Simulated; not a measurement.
# The 1T-HgI2 bilayer (AA) under a gate, part 4 of 4

How does the 1T-HgI2 bilayer (AA) take up charge from its gate?

Plane-wave DFT, PBE-D3(BJ), built-in PAW.

So far. Step 9 (Gated layer, added electrons -10×10¹³ per cm²): Against the uncharged case this takes -6.27 V.

## (12) Relaxing the charged layer, added electrons 10×10¹³ per cm²

The input, input.yaml:

```yaml
crystal:
  lattice:
    - [4.2867437553, 0.0, 0.0]
    - [-2.1433718776, 3.7124289916, 0.0]
    - [0.0, 0.0, 49.8622457107]
  atoms:
    - { symbol: I, position: [0.6666666667, 0.3333333333, 0.3970940281] }
    - { symbol: Hg, position: [0.0, 0.0, 0.4323760181] }
    - { symbol: I, position: [0.3333333333, 0.6666666667, 0.4675463546] }
    - { symbol: I, position: [0.6666666667, 0.3333333333, 0.5324536454] }
    - { symbol: Hg, position: [0.0, 0.0, 0.5676239819] }
    - { symbol: I, position: [0.3333333333, 0.6666666667, 0.6029059719] }
  periodic: [true, true, false]
  symmetry: { detect: true }
total_charge: -0.159142
kpoints:
  mp_grid: { grid: [18, 18, 1] }
hamiltonian:
  xc: pbe
  dispersion: d3bj
scf:
  occupations: { method: fermi_dirac, width: 0.05 }
  convergence: { dr2_threshold: 1.0e-09 }
relax:
  f_tol: 0.003
  max_steps: 50
  constraints: [{ site: 3, fix: z }]
external_charges:
  - { charge: 0, barrier: 10, axis: 3, height: 32.562, sigma: 0.25 }
  - { charge: 0.159142, axis: 3, height: 34.062, sigma: 0.33 }
output:
  write_potential: true
  write_density: true
  volumetric_format: npy
```

Command:

```sh
dft run input.yaml --threads 4 --pin off --max-ram 12288MiB --backend cpu --events-out ev --progress --plain --runs-dir out
```

Numbers of over 12 decimals in the logs are rounded to 6 here.

The log of the run:

```text
[...]
Crystal: 6 atoms, lattice volume = 793.519 Å³
Basis set: ecut = 420 eV, 15461 PW (Γ), exchange–correlation on 60×60×720 points (8 copies of the dense FFT grid, shifted against one another)
Bands: 65, of which v1, the nominal top of the filled ones, is band 54 counted from 1 (53 counted from 0)
Symmetry: 6 space group operations
k-points: 37 of 324 (time reversal used)
[...]
SCF iter  12: F=-57681.836650 eV  HF=-57681.836650 eV  |F-HF|=2.15e-9  |Δ(HF+E_count)|=   6.11e-9  Δρ=1.18e-7  dr2=4.02e-10  ethr=1.00e-12  ⟨swp⟩=11.4  Hψ=15632  notcnv=0
SCF 1 converged in 12 iterations: F = -57681.836650 eV  dr2 = 4.02e-10
[...]
relax step   1: F+E_penalty+E_count = -57681.83665036 eV  Δ(F+E_penalty+E_count) = +0.000e0 eV  max|allowed force component| = 3.365e-1 eV/Å  Δτ_max = 0.0000 Å  (12 SCF iters, accepted)
[...]
SCF iter  10: F=-57681.847974 eV  HF=-57681.847974 eV  |F-HF|=7.16e-9  |Δ(HF+E_count)|=   6.20e-9  Δρ=1.81e-7  dr2=1.98e-10  ethr=1.00e-12  ⟨swp⟩=11.7  Hψ=16151  notcnv=0
SCF 2 converged in 10 iterations: F = -57681.847974 eV  dr2 = 1.98e-10
relax step   2: F+E_penalty+E_count = -57681.84797399 eV  Δ(F+E_penalty+E_count) = -1.132e-2 eV  max|allowed force component| = 7.963e-2 eV/Å  Δτ_max = 0.0764 Å  (10 SCF iters, accepted)
SCF iter   1: F=—  HF=-57681.849318 eV  |F-HF|=—  |Δ(HF+E_count)|=         —  Δρ=2.33e-4  dr2=4.31e-3  ethr=5.03e-5  ⟨swp⟩=4.7  Hψ=4766  notcnv=0  defer=103
[...]
SCF iter   9: F=-57681.848553 eV  HF=-57681.848553 eV  |F-HF|=2.98e-9  |Δ(HF+E_count)|=   5.17e-9  Δρ=9.84e-8  dr2=1.10e-10  ethr=1.00e-12  ⟨swp⟩=11.5  Hψ=16123  notcnv=0
SCF 3 converged in 9 iterations: F = -57681.848553 eV  dr2 = 1.10e-10
relax step   3: F+E_penalty+E_count = -57681.84855288 eV  Δ(F+E_penalty+E_count) = -5.789e-4 eV  max|allowed force component| = 4.035e-2 eV/Å  Δτ_max = 0.0282 Å  (9 SCF iters, accepted)
SCF iter   1: F=—  HF=-57681.849119 eV  |F-HF|=—  |Δ(HF+E_count)|=         —  Δρ=6.86e-5  dr2=3.29e-4  ethr=4.55e-6  ⟨swp⟩=3.5  Hψ=4446  notcnv=0  defer=106
[...]
SCF iter   7: F=-57681.848746 eV  HF=-57681.848746 eV  |F-HF|=5.47e-9  |Δ(HF+E_count)|=   1.37e-8  Δρ=2.23e-7  dr2=6.43e-10  ethr=1.00e-12  ⟨swp⟩=12.8  Hψ=17666  notcnv=0
SCF 4 converged in 7 iterations: F = -57681.848746 eV  dr2 = 6.43e-10
relax step   4: F+E_penalty+E_count = -57681.84874582 eV  Δ(F+E_penalty+E_count) = -1.929e-4 eV  max|allowed force component| = 2.117e-3 eV/Å  Δτ_max = 0.0100 Å  (7 SCF iters, accepted)
[...]
SCF converged after 7 iterations
Free energy (F): -57681.848746 eV
[...]
Internal energy: -57681.838521 eV  (E = F + TS)
E sigma→0 (E₀):  -57681.843633 eV
Entropy (-TS):   -0.010225 eV (-1.704 meV/atom)
Fermi energy:    -1.952659 eV
[...]
--- Forces (eV/Å), atoms and charges each counted from 1 ---
  atom   1  I     -0.00000000     0.00000000     0.00060019
  atom   2  Hg    -0.00000000    -0.00000000    -0.00211662
  atom   3  I     -0.00000000    -0.00000000     0.00162723
  atom   4  I      0.00000000     0.00000000    -0.19418427
  atom   5  Hg     0.00000000     0.00000000     0.00088039
  atom   6  I      0.00000000     0.00000000    -0.00058877
  external charge   1     0.00000000     0.00000000     0.33768236
  external charge   2     0.00000000     0.00000000    -0.14390289
  max |Σ_I F_I| component, the external charges' with the atoms': 2.38e-6 eV/Å
--- Band table (eV; the first three rows and the last of 37) ---
  k-point 0: bands = [... 50 lower, -3.4758, -3.4758, -3.1896, -3.1896, -1.7584, -1.0236, 0.8689, 1.1795, ... 7 higher]
  k-point 1: bands = [... 50 lower, -3.5788, -3.4872, -3.2973, -3.1989, -1.6347, -0.9964, 1.0015, 1.3100, ... 7 higher]
  k-point 2: bands = [... 50 lower, -3.7477, -3.5465, -3.5178, -3.2229, -1.3886, -0.9574, 1.3191, 1.6230, ... 7 higher]
  k-point 36: bands = [... 50 lower, -4.2884, -4.2738, -3.6955, -3.6760, -1.6811, -1.1914, 2.2122, 2.2328, ... 7 higher]
--- Relaxed structure (4 steps of the walk, 4 accepted, 0 SCFs on fresh bases) ---
  F+E_penalty+E_count = -57681.84874582 eV   max|allowed force component| = 2.117e-3 eV/Å
  cell:  # Å, volume = 793.5193 Å³
    - [4.286744, -2.8867487173978342e-11, 0.0]
    - [-2.143372, 3.712429, 0.0]
    - [0.0, 0.0, 49.8622457107]
  atoms:
    - { symbol: I, position: [0.666667, 0.333333, 0.396957] }
    - { symbol: Hg, position: [-1.4941257603748586e-19, 0, 0.432212] }
    - { symbol: I, position: [0.333333, 0.666667, 0.467642] }
    - { symbol: I, position: [0.666667, 0.333333, 0.532454] }
    - { symbol: Hg, position: [8.844514340812638e-19, 0, 0.566074] }
    - { symbol: I, position: [0.333333, 0.666667, 0.602478] }
```

The job ended after 3.1 min (4 threads of Arm Neoverse V2, shared host; peak memory 2.1 GiB).

Step by step:

```csv
step,energy less that of the first step (eV),largest force component (eV/Å)
1,0.0000,0.3365
2,-0.0113,0.0796
3,-0.0119,0.0403
4,-0.0121,0.0021
```

The run keeps the 6 symmetry operations that it works with, so distortions that break them were not tested.

The atoms that moved most (Å):

| atom | dx | dy | dz | length |
| --- | --- | --- | --- | --- |
| Hg5 | 0.000 | 0.000 | -0.077 | 0.077 |
| I6 | 0.000 | 0.000 | -0.021 | 0.021 |
| Hg2 | 0.000 | 0.000 | -0.008 | 0.008 |
| I1 | 0.000 | 0.000 | -0.007 | 0.007 |

The relaxed structure:

```cif
data_structure
_symmetry_space_group_name_H-M 'P 1'
_symmetry_Int_Tables_number 1
_cell_length_a 4.2867
_cell_length_b 4.2867
_cell_length_c 49.8622
_cell_angle_alpha 90.000
_cell_angle_beta 90.000
_cell_angle_gamma 120.000
_cell_volume 793.52
loop_
_atom_site_label
_atom_site_type_symbol
_atom_site_fract_x
_atom_site_fract_y
_atom_site_fract_z
_atom_site_occupancy
I1 I 0.66667 0.33333 0.39696 1
Hg2 Hg 0.00000 0.00000 0.43221 1
I3 I 0.33333 0.66667 0.46764 1
I4 I 0.66667 0.33333 0.53245 1
Hg5 Hg 0.00000 0.00000 0.56607 1
I6 I 0.33333 0.66667 0.60248 1
```

This step gave:

```
energy at zero smearing                                                             : -57681.8436 eV
potential beyond the upper barrier and gate, less the barrier, from the Fermi level : -0.9404 eV
```

The relaxation took 4 steps and lowered the energy by 0.012 eV; the largest force on the free atoms ends at 0.0021 eV/Å.

## (13) The same run with other settings: scf.lower_state_search = "light"

A run with a changed input: it repeats the earlier run at 1 × 10¹³ added electrons per cm² with scf.lower_state_search to light.

input.yaml, the sections that differ from step 12:

```yaml
total_charge: -0.015914
kpoints:
  mp_grid: { grid: [48, 48, 1] }
scf:
  occupations: { method: fermi_dirac, width: 0.02585 }
  convergence: { dr2_threshold: 1.0e-10 }
  lower_state_search: light
output:
  forces: true
  eigenvalues: true
  write_potential: true
  write_density: true
  volumetric_format: npy
external_charges:
  - { charge: 0, barrier: 10, axis: 3, height: 32.562, sigma: 0.25 }
  - { charge: 0.015914, axis: 3, height: 34.062, sigma: 0.33 }
# crystal, hamiltonian: as in step 12
# relax: removed
```

The log of the run:

```text
[...]
Crystal: 6 atoms, lattice volume = 793.519 Å³
Basis set: ecut = 420 eV, 15461 PW (Γ), exchange–correlation on 60×60×720 points (8 copies of the dense FFT grid, shifted against one another)
Bands: 65, of which v1, the nominal top of the filled ones, is band 54 counted from 1 (53 counted from 0)
Symmetry: 6 space group operations
k-points: 217 of 2304 (time reversal used)
[...]
SCF iter  13: F=-57681.605550 eV  HF=-57681.605550 eV  |F-HF|=4.07e-10  |Δ(HF+E_count)|=   1.09e-9  Δρ=2.52e-8  dr2=6.34e-12  ethr=1.00e-12  ⟨swp⟩=10.5  Hψ=74257  notcnv=0
SCF 1 converged in 13 iterations: F = -57681.605550 eV  dr2 = 6.34e-12
[...]
SCF converged after 13 iterations
Free energy (F): -57681.605550 eV
[...]
Internal energy: -57681.604463 eV  (E = F + TS)
E sigma→0 (E₀):  -57681.605006 eV
Entropy (-TS):   -0.001087 eV (-0.181 meV/atom)
Fermi energy:    -4.372771 eV
[...]
--- Forces (eV/Å), atoms and charges each counted from 1 ---
  atom   1  I     -0.00000000     0.00000000    -0.00159009
  atom   2  Hg    -0.00000000    -0.00000000    -0.00825833
  atom   3  I      0.00000000    -0.00000000     0.01060030
  atom   4  I     -0.00000000     0.00000000     0.00687026
  atom   5  Hg     0.00000000     0.00000000    -0.05356348
  atom   6  I      0.00000000    -0.00000000    -0.19479567
  external charge   1     0.00000000     0.00000000     0.24217387
  external charge   2     0.00000000     0.00000000    -0.00143700
  max |Σ_I F_I| component, the external charges' with the atoms': 1.42e-7 eV/Å
--- Band table (eV; the first three rows and the last of 217) ---
  k-point 0: bands = [... 50 lower, -5.7342, -5.7342, -5.6017, -5.6017, -4.0325, -3.3667, -1.3264, -1.2566, ... 7 higher]
  k-point 1: bands = [... 50 lower, -5.7491, -5.7360, -5.6175, -5.6028, -4.0140, -3.3628, -1.3074, -1.2374, ... 7 higher]
  k-point 2: bands = [... 50 lower, -5.7916, -5.7413, -5.6640, -5.6061, -3.9619, -3.3523, -1.2519, -1.1812, ... 7 higher]
  k-point 216: bands = [... 50 lower, -6.5534, -6.5498, -6.0336, -6.0257, -3.9857, -3.5529, -0.0586, -0.0391, ... 7 higher]
```

Run time: 8.5 min. Hardware: 4 threads; peak memory 6.3 GiB.

This step gave:

```
energy at zero smearing                                                             : -57681.6050 eV
potential beyond the upper barrier and gate, less the barrier, from the Fermi level : 3.910 eV
```

Force by atom:

```
atom  x (eV/Å)  y (eV/Å)  z (eV/Å)   size
  I1     0.000     0.000    -0.002  0.002
 Hg2     0.000     0.000    -0.008  0.008
  I3     0.000     0.000     0.011  0.011
  I4     0.000     0.000     0.007  0.007
 Hg5     0.000     0.000    -0.054  0.054
  I6     0.000     0.000    -0.195  0.195
```

```csv
quantity,this run,earlier run,difference
"potential beyond the upper barrier and gate, less the barrier, from the Fermi level (eV)",3.910,3.910,0
```

Nothing in the table moves by 0.01 in its unit.

## (14) A changed input

Another changed input: it repeats the earlier run at 1 × 10¹³ added electrons per cm² with basis.ecutwfc to 300 eV.

input.yaml, as its differences from that of step 13:

```diff
@@ -23,3 +23,2 @@
   convergence: { dr2_threshold: 1.0e-10 }
-  lower_state_search: light
 output:
@@ -33 +32,3 @@
   - { charge: 0.015914, axis: 3, height: 34.062, sigma: 0.33 }
+basis:
+  ecutwfc: "300 eV"
```

The log of the run:

```text
Warning: basis.ecutwfc = 300 eV is below the records' recommended 420 eV, and the density's cutoff is lower with it unless basis.ecutrho_ratio is high enough to keep the records' density cutoff: compare with a run at a higher cutoff
[...]
Crystal: 6 atoms, lattice volume = 793.519 Å³
Basis set: ecut = 300 eV, 9261 PW (Γ), exchange–correlation on 50×50×576 points (8 copies of the dense FFT grid, shifted against one another)
Bands: 65, of which v1, the nominal top of the filled ones, is band 54 counted from 1 (53 counted from 0)
Symmetry: 6 space group operations
k-points: 217 of 2304 (time reversal used)
[...]
SCF iter  13: F=-57681.074494 eV  HF=-57681.074494 eV  |F-HF|=1.06e-9  |Δ(HF+E_count)|=   1.69e-8  Δρ=2.79e-8  dr2=1.12e-11  ethr=1.00e-12  ⟨swp⟩=13.1  Hψ=99702  notcnv=0
SCF 1 converged in 13 iterations: F = -57681.074494 eV  dr2 = 1.12e-11
[...]
SCF converged after 13 iterations
Free energy (F): -57681.074494 eV
[...]
Internal energy: -57681.073408 eV  (E = F + TS)
E sigma→0 (E₀):  -57681.073951 eV
Entropy (-TS):   -0.001086 eV (-0.181 meV/atom)
Fermi energy:    -4.379089 eV
[...]
--- Forces (eV/Å), atoms and charges each counted from 1 ---
  atom   1  I     -0.00000000     0.00000000    -0.00093774
  atom   2  Hg    -0.00000000    -0.00000000    -0.00832289
  atom   3  I     -0.00000000    -0.00000000     0.01052370
  atom   4  I      0.00000000     0.00000000     0.00692404
  atom   5  Hg     0.00000000     0.00000000    -0.05354342
  atom   6  I      0.00000000     0.00000000    -0.19551111
  external charge   1     0.00000000     0.00000000     0.24229086
  external charge   2     0.00000000     0.00000000    -0.00142346
  max |Σ_I F_I| component, the external charges' with the atoms': 2.73e-8 eV/Å
--- Band table (eV; the first three rows and the last of 217) ---
  k-point 0: bands = [... 50 lower, -5.7421, -5.7421, -5.6094, -5.6094, -4.0403, -3.3736, -1.3279, -1.2580, ... 7 higher]
  k-point 1: bands = [... 50 lower, -5.7569, -5.7438, -5.6251, -5.6105, -4.0217, -3.3696, -1.3087, -1.2386, ... 7 higher]
  k-point 2: bands = [... 50 lower, -5.7993, -5.7490, -5.6715, -5.6137, -3.9695, -3.3591, -1.2531, -1.1824, ... 7 higher]
  k-point 216: bands = [... 50 lower, -6.5618, -6.5581, -6.0420, -6.0340, -3.9913, -3.5585, -0.0591, -0.0396, ... 7 higher]
```

It took 5 min on 4 threads; peak memory 4 GiB; 20 min of CPU time.

| quantity | this run | earlier run | difference |
| --- | --- | --- | --- |
| potential beyond the upper barrier and gate, less the barrier, from the Fermi level (eV) | 3.914 | 3.910 | 0.0039 |

Nothing in the table moves by 0.01 in its unit.

The change did no harm here.

## (15) What came out

```json
{
  "gap with uncharged gates": "1.26 eV",
  "gate voltage at 10×10¹³ holes per cm²": "-6.27 V",
  "gate voltage at 10×10¹³ electrons per cm²": "+6.12 V",
  "total capacitance near 6.5×10¹³ holes per cm²": "2.84 µF/cm²"
}
```

Putting 10×10¹³ holes per cm² on the layer takes -6.27 V on the gate; how far the Fermi level moves against the bands is taken for single layers without spin and with an even electron count alone. Between the first holes and the first electrons the voltage runs over 2.36 V: the drop across the plates for that charge, plus the way of the Fermi level through the region of the 1.26 eV gap. The zero of the voltage lies where the smearing puts the uncharged Fermi level. Plates 4 Å apart would give 2.21 µF/cm² in vacuum; the computed total runs from 1.4 to 2.96 µF/cm². A value over that of the plates means that the screening charge has its centre outside the outer atoms; a low density of states works the other way. Few carriers sample few k-points, so the slopes at the lowest densities depend on the mesh and on the temperature. The gates are charged sheets behind model barriers, not atoms. Spin-orbit coupling is left out, which matters for the bands of elements this heavy.

[Logs are printed without paths, hosts, clocks, repeated set-up lines and the standing remarks that a program may print on its own settings, such as how far it seeks lower states.]

[Hosts, paths, dates, database ids (printed as entryN), source tags and the programs' standing remarks are cut or masked in the printed files.]

[Maps of the electrostatic potential energy from the program leave out the sawtooth potential of an applied field or a dipole correction, so their vacuum need not be flat; planar profiles and work functions include it.]
